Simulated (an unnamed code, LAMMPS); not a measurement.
# Hybrid functionals on Al2O3 with crystalline order left by the classical run (115 atoms), part 2 of 2

Aim: see how levels and forces of Al2O3 with crystalline order left by the classical run (115 atoms) change from semilocal to hybrid functionals, and at what cost.

unnamed code; Kohn-Sham DFT, PBE, PAW (set soft_2), plane waves.

The cell: 46 Al and 69 O. The quench rate of 25 K/ps is orders of magnitude faster than experiment. The starting topology of bonds comes from the classical model. Only the Γ point is sampled, in a cell whose shortest periodic width is 11 Å.

So far. Step 9 (Functional PBEsol): Forces differ from the reference by 33 meV/Å r.m.s., 3.5 % of their size; the pressure by -4.1 GPa and the gap by -0.10 eV. Step 10 (Functional B3LYP): Forces differ from the reference by 115 meV/Å r.m.s., 12 % of their size; the pressure by -3.3 GPa and the gap by +2.1 eV. It took 3.7 min and 16 cycles; the reference's time can't be set against it, since the two runs asked for unlike analyses.

## (12) What the reference run shows

The comparisons rest on this run, so its electronic structure is set out here.

Neighbours are counted within 2.48 Å (O-Al).

Length of the force by element and coordination:

```
element  coordination  atoms  mean length of the force (eV/Å)  spread  least  most
     Al           all     46                             1.65   0.714  0.213  3.22
     Al             4     25                             1.89   0.675   1.01  3.22
     Al             5     11                             1.43   0.705  0.213  3.19
     Al             6     10                             1.28   0.570  0.415  2.25
      O           all     69                             1.42   0.683  0.354  3.30
      O             2      7                             2.25   0.632   1.21  3.24
      O             3     47                             1.31   0.584  0.354  2.97
      O             4     15                             1.36   0.727  0.596  3.30
```

Löwdin charges by element and coordination (they lack the spilled electrons, 0.041 e an atom on average):

```
element  coordination  atoms  mean charge (e)  spread   least    most
     Al           all     46             1.37  0.0397    1.28    1.43
     Al             4     25             1.40  0.0173    1.36    1.43
     Al             5     11             1.35  0.0236    1.32    1.39
     Al             6     10             1.31  0.0203    1.28    1.35
      O           all     69           -0.843  0.0229  -0.902  -0.792
      O             2      7           -0.889  0.0086  -0.902  -0.875
      O             3     47           -0.845   0.013  -0.881  -0.817
      O             4     15           -0.817  0.0129  -0.836  -0.792
```

States in the cell by windows of 1 eV, zero at the Fermi level; the larger projections on atomic orbitals stand beside the total:

```csv
from (eV),to (eV),total,O p,Al p
-10,-8,0.0,0.0,0.0
-8,-7,13.1,9.9,0.9
-7,-6,43.3,32.8,3.7
-6,-5,52.2,40.8,6.8
-5,-4,61.5,50.9,7.3
-4,-3,71.4,63.1,5.7
-3,-2,77.4,71.9,3.3
-2,-1,62.5,59.5,1.6
-1,0,31.5,30.1,0.7
0,1,1.2,1.1,0.0
1,3,0.0,0.0,0.0
3,4,2.0,0.1,0.2
4,5,3.2,0.6,1.5
```

The curve was stored every 0.10 eV, coarse against its broadening of 0.08 eV, so these counts are rough.

With fixed occupations the program's Fermi level is the highest filled level; weight inside the gap is the broadening of levels at its edges.

Between -20 and -10 eV lie 138 more states.

The levels nearest the highest filled one (over half full), pooled over k-points and spins:

| level less the highest filled one (eV) | occupation |
| --- | --- |
| -0.642 | 2 |
| -0.627 | 2 |
| -0.531 | 2 |
| -0.346 | 2 |
| -0.170 | 2 |
| 0 | 2 |
| 3.61 | 0 |
| 4.92 | 0 |
| 4.95 | 0 |
| 5.50 | 0 |
| 5.55 | 0 |
| 5.77 | 0 |

Electrostatic potential energy in the bc plane at fractional x = 0.011, with atoms of Al and O within 0.2 Å of it. With pseudopotentials it is smooth inside the atoms' cores, unlike the true potential.

Values in eV, 13 rows by 16 columns, each cell a mean:
```
  8  10   3  -6  -6  -4 -32 -16   7   9   9   7   5 -16  -7   1
 11  11  -2 -13   4   8   1  -4  -2   5   1  -8  -7 -21  -2  10
 11  10 -16 -26   7  11   8   1  -2 -18  -9  -5  -1   8  10  11
 -1   1  -4   2  10  11  11   9   1 -26 -10   8   8   9   8  -8
-18  -7  -2  -6   8 -11 -16   5  -5  -6  -1   9   8   4  -1 -29
  7  -1  -4   2  10 -11 -16   4  -8  -3  -5 -10  -7   0  -1   5
 11 -10 -23   7  11  11  11  10   4   0   3 -21 -16   7   6   9
 11  -6 -17   8  11   9   8  -5 -23   1  -3  -5   1   8  10  11
  8   1   0   7   9   3  -4  -8 -16   1  -7  -4  -6   7  10  11
  1  -7  -4  -5 -18  -9  -4   1   9   9  -1  -3   5  10  11  10
  4  -5  -5  -3 -23  -9   8   9  11   8 -27 -19  10  11   9   7
 -2 -20  -4   5   4   8  11  11  10  10   0   3  10   5  -5  -5
 -5 -19  -8  -6  -7   1   1   6   9  10  11  11  10   2  -6  -4
```
Columns run along b (10.6 Å; values clipped at the 3rd and 97th percentile), rows up along c (10.6 Å). Atoms in or near the plane, at fractional coordinates: Al at (0.93, 0.05), Al at (0.24, 0.99), Al at (0.57, 0.59), Al at (0.12, 0.24), Al at (0.14, 0.64), O at (0.29, 0.22), O at (0.19, 0.82), O at (0.09, 0.07), O at (0.51, 0.38), O at (0.41, 0.96), O at (0.13, 0.46), O at (0.67, 0.17), O at (0.37, 0.61), O at (0.60, 0.75) and more.

Valence density in the bc plane at fractional x = 0.011, with atoms of Al and O within 0.2 Å of it. It is the smooth field of the valence electrons, not physical close to the nuclei.

Ten even steps from '_' (0.0 e/Å³) to '@' (6.4 e/Å³), each cell a mean:
```
____________________..++%%**::__________________..::..______
____________________..==##++..________________..==##++..____
__________......______......__________________..==##==..____
________--##**::________________________________......______
________--@@%%--________________..----::____________________
________..--::..________________--%%@@++..__________________
::______________________________::**##--________________..--
**::________________....__________....________________..++@@
++::______________..++##==..__________________________..==%%
..________________..##@@**..________________..__________....
____________________::--::______________..==++--..__________
____..::--..____________________________::**@@++..__________
____--%%@@==..__________________________..::--::____________
____::**##--________________::==--..________________________
______....________________..++@@**::________________________
__________________________..--++==..________________________
______________________________..____________________________
______________::====..__________________..__________________
____________..++@@@@--______________..--==::________________
______________::++++..______________..**@@++..______________
____....________..__________________..--++--________________
__::****::__________________________________________________
__--##%%--__________________________________________________
__..::::..____________..::::________________________________
```
Columns run along b (10.6 Å), rows up along c (10.6 Å). Atoms in or near the plane, at fractional coordinates: Al at (0.93, 0.05), Al at (0.24, 0.99), Al at (0.57, 0.59), Al at (0.12, 0.24), Al at (0.14, 0.64), O at (0.29, 0.22), O at (0.19, 0.82), O at (0.09, 0.07), O at (0.51, 0.38), O at (0.41, 0.96), O at (0.13, 0.46), O at (0.67, 0.17), O at (0.37, 0.61), O at (0.60, 0.75) and more.

Mean Löwdin charges: Al +1.37, O -0.84 e (they miss 0.85 % of the electrons, so they add up to more than the cell's charge).

## (13) Distances and neighbours

Bonds and neighbours are counted at the geometry of the runs.

Density 3.24 g/cm³, 10.44 Å³ an atom.

Pair distribution functions g(r), in bins of 0.1 Å:

```
r (Å)  total   O-O  O-Al  Al-Al
 1.55   0.00  0.00  0.00   0.00
 1.65   1.52  0.00  3.16   0.00
 1.75   3.86  0.00  8.05   0.00
 1.85   2.42  0.00  5.05   0.00
 1.95   0.81  0.00  1.68   0.00
 2.05   0.49  0.00  1.02   0.00
 2.15   0.06  0.00  0.13   0.00
 2.25   0.09  0.00  0.18   0.00
 2.35   0.16  0.00  0.28   0.16
 2.45   0.26  0.60  0.10   0.00
 2.55   0.76  1.79  0.14   0.28
 2.65   1.27  2.86  0.21   0.88
 2.75   1.85  4.56  0.08   1.08
 2.85   1.76  3.46  0.26   2.44
 2.95   1.38  2.22  0.24   2.90
 3.05   1.32  1.73  0.55   2.72
 3.15   1.12  0.61  0.79   3.26
 3.25   1.09  0.57  1.20   1.95
 3.35   0.94  0.50  1.13   1.37
 3.45   0.87  0.34  1.42   0.46
 3.55   0.83  0.38  1.29   0.43
 3.65   0.79  0.48  1.02   0.81
 3.75   0.72  0.51  0.92   0.57
 3.85   0.67  0.35  1.06   0.24
 3.95   0.68  0.52  0.92   0.35
 4.05   0.93  0.37  1.45   0.66
 4.15   1.16  0.54  1.71   0.89
 4.25   0.98  0.42  1.52   0.65
 4.35   1.30  0.66  1.94   0.81
 4.45   1.20  0.89  1.62   0.68
 4.55   1.22  1.45  1.18   0.83
 4.65   1.13  1.35  0.85   1.50
 4.75   1.16  1.71  0.76   1.16
 4.85   1.09  1.88  0.59   0.85
 4.95   0.98  1.47  0.60   1.03
 5.05   0.90  1.26  0.58   1.06
 5.15   0.94  1.34  0.55   1.23
 5.25   0.82  1.18  0.45   1.11
```

Bonds by pair of elements; cutoffs follow the first minimum of g(r), held within bounds set by covalent radii, and pairs that aren't listed don't count as bonded:

| pair A-B | cutoff (Å) | bonds | mean length (Å) | spread (Å) | shortest (Å) | B about A | A about B |
| --- | --- | --- | --- | --- | --- | --- | --- |
| O-Al | 2.48 | 215 | 1.83 | 0.155 | 1.61 | 3.12 | 4.67 |

How many atoms have how many bonded neighbours:

```csv
element,mean,2,3,4,5,6
Al,4.67,0,0,25,11,10
O,3.12,7,47,15,0,0
```

Oxygen atoms by the number of network formers (Si, P, Ge, B, Al, As, Ga) bound to them:

```csv
network formers bound to O,O atoms,per cent
0,0,0
1,0,0
2,7,10.1
3,47,68.1
4,15,21.7
```

Network units: each former by its oxygen neighbours and how many of them bridge to another former:

```
former  O neighbours  bridging O  atoms
    Al             4           4     25
    Al             5           5     11
    Al             6           6     10
```

Rings of the network by King's shortest-path rule, up to 12 atoms, one path for each pair of neighbours; H, halogens, alkali and alkaline-earth atoms are left out, and the last column divides by all other atoms, bonded or not:

| ring size (atoms) | rings | per network atom |
| --- | --- | --- |
| 4 | 43 | 0.374 |
| 6 | 99 | 0.861 |
| 8 | 94 | 0.817 |
| 10 | 7 | 0.061 |
| 12 | 3 | 0.026 |

First main peaks of g(r), for some of the pairs, lie near 2.8 Å (O-O) and 1.8 Å (O-Al). With the cutoffs above, 54 % of Al atoms have 4 and 68 % of O atoms have 3 bonded neighbours. 10 % of the oxygens bridge two formers (Al) and 0 % are non-bridging; 68 % join three; 22 % join four. The commonest Al unit has 4 oxygens, 4 of them shared with other formers (25 of 46 atoms). Rings of 6 atoms are the most common (40 % of those counted); sizes run from 4 to 12, where the search stops.

A closer look about Al22, which has 5 bonded neighbours where the commonest count for Al is 4: 10 atoms, nearest first, numbered in the order of the input, with positions taken from that point.

```csv
atom,x,y,z,distance (Å),bonds,Löwdin charge (e),Fx,Fy,Fz (eV/Å)
Al22,0.00,0.00,0.00,0.00,5,1.39,0.99,0.03,0.08
O85,0.16,1.76,-0.37,1.81,3,-0.85,0.22,-0.47,-0.50
O61,1.75,-0.59,0.09,1.85,3,-0.85,0.67,-0.03,-1.33
O104,-0.55,-1.75,0.20,1.85,3,-0.84,-0.02,0.04,-0.96
O89,0.31,0.34,1.84,1.90,3,-0.84,-1.02,0.24,-0.35
O80,-0.25,-0.51,-1.87,1.95,3,-0.84,0.23,1.39,0.11
Al35,1.87,-0.46,1.83,2.65,5,1.38,-0.72,-1.13,0.33
Al31,-0.37,-2.20,-1.56,2.72,6,1.35,0.34,-0.69,-0.36
Al46,-1.02,2.77,0.32,2.98,4,1.43,0.64,1.52,0.11
O48,-1.98,1.97,1.35,3.10,2,-0.89,-0.72,-0.95,-0.23
```

The column of bonds counts only the pairs O-Al within 2.48 Å; other neighbours, such as metal atoms beside each other in a compound, aren't counted, and periodic images can show an atom twice.

## (14) Outcome

| Quantity | Value |
| --- | --- |
| free energy per atom | -556.7614 eV/atom |
| pressure | 13.69 GPa |
| r.m.s. force component | 0.9614 eV/Å |
| gap (highest filled to lowest empty level) | 3.607 eV |
| wall time of the 8 DFT runs | 27 min |

What this shows: In order of size, the gap is 3.48 eV (LDA), 3.51 eV (PBEsol), 3.61 eV (PBE), 4.21 eV (r2SCAN), 5.31 eV (HSE06), 5.71 eV (B3LYP) and 6.07 eV (PBE0). Among the changes of functional, dispersion, potentials or spin set against this reference that can be judged, functional B3LYP moves the forces most, by 115 meV/Å r.m.s. (12 %). Left aside here: functional HSE06, support functions (97 meV/Å). The gap changes by +1.71 eV with HSE06.

Between filled and empty levels lie 3.61 eV (at Γ alone); a semilocal functional tends to put such gaps too low. In a disordered cell it changes from sample to sample, and tail or defect levels can set it. With the cutoffs above, 54 % of Al atoms have 4 and 68 % of O atoms have 3 bonded neighbours. 10 % of the oxygens bridge two formers (Al) and 0 % are non-bridging; 68 % join three; 22 % join four.

What to keep in mind: The force components of 0.96 eV/Å r.m.s. come partly from thermal motion and partly from the difference between the classical potential and DFT. The stress is far from hydrostatic: its diagonal is 17.0, 14.6, 9.4 GPa, compression counted positive. The classical run held zero pressure, yet DFT finds 14 GPa in this frame, which points to a density or bond lengths far off those of this functional.

Calculation beside experiment:

```csv
quantity,measured,this cell,difference,method of the measurement
density,3.05 g/cm³,3.24 g/cm³,+6.3 %,mass density measurement
number of O about Al,4.73,4.67,-1.2 %,27Al MAS NMR
```

The cell differs from the measured neighbour counts by up to 1.2 % and density by up to 6.3 %. The density was fixed when the cell was made, not found by DFT. The network comes from the model that made the cell; DFT did not move the atoms, so distances and counts test that model. Our coordination numbers hang on a cutoff, and experiments count neighbours in their own ways.

Cost of the run (unnamed code, SCF and DOS, PBE, Al2O3, 115 atoms, k-mesh 1×1×1, cutoff 420 eV): 20 s of wall time on 4 threads of Intel Xeon Platinum 8259CL at 2.50GHz (Skylake/Cascade Lake), shared host.

[Logs are printed without paths, hosts, clocks, repeated set-up lines and the standing remarks that a program may print on its own settings, such as how far it seeks lower states.]

[Hosts, paths, dates, database ids (printed as entryN), source tags and the programs' standing remarks are cut or masked in the printed files.]
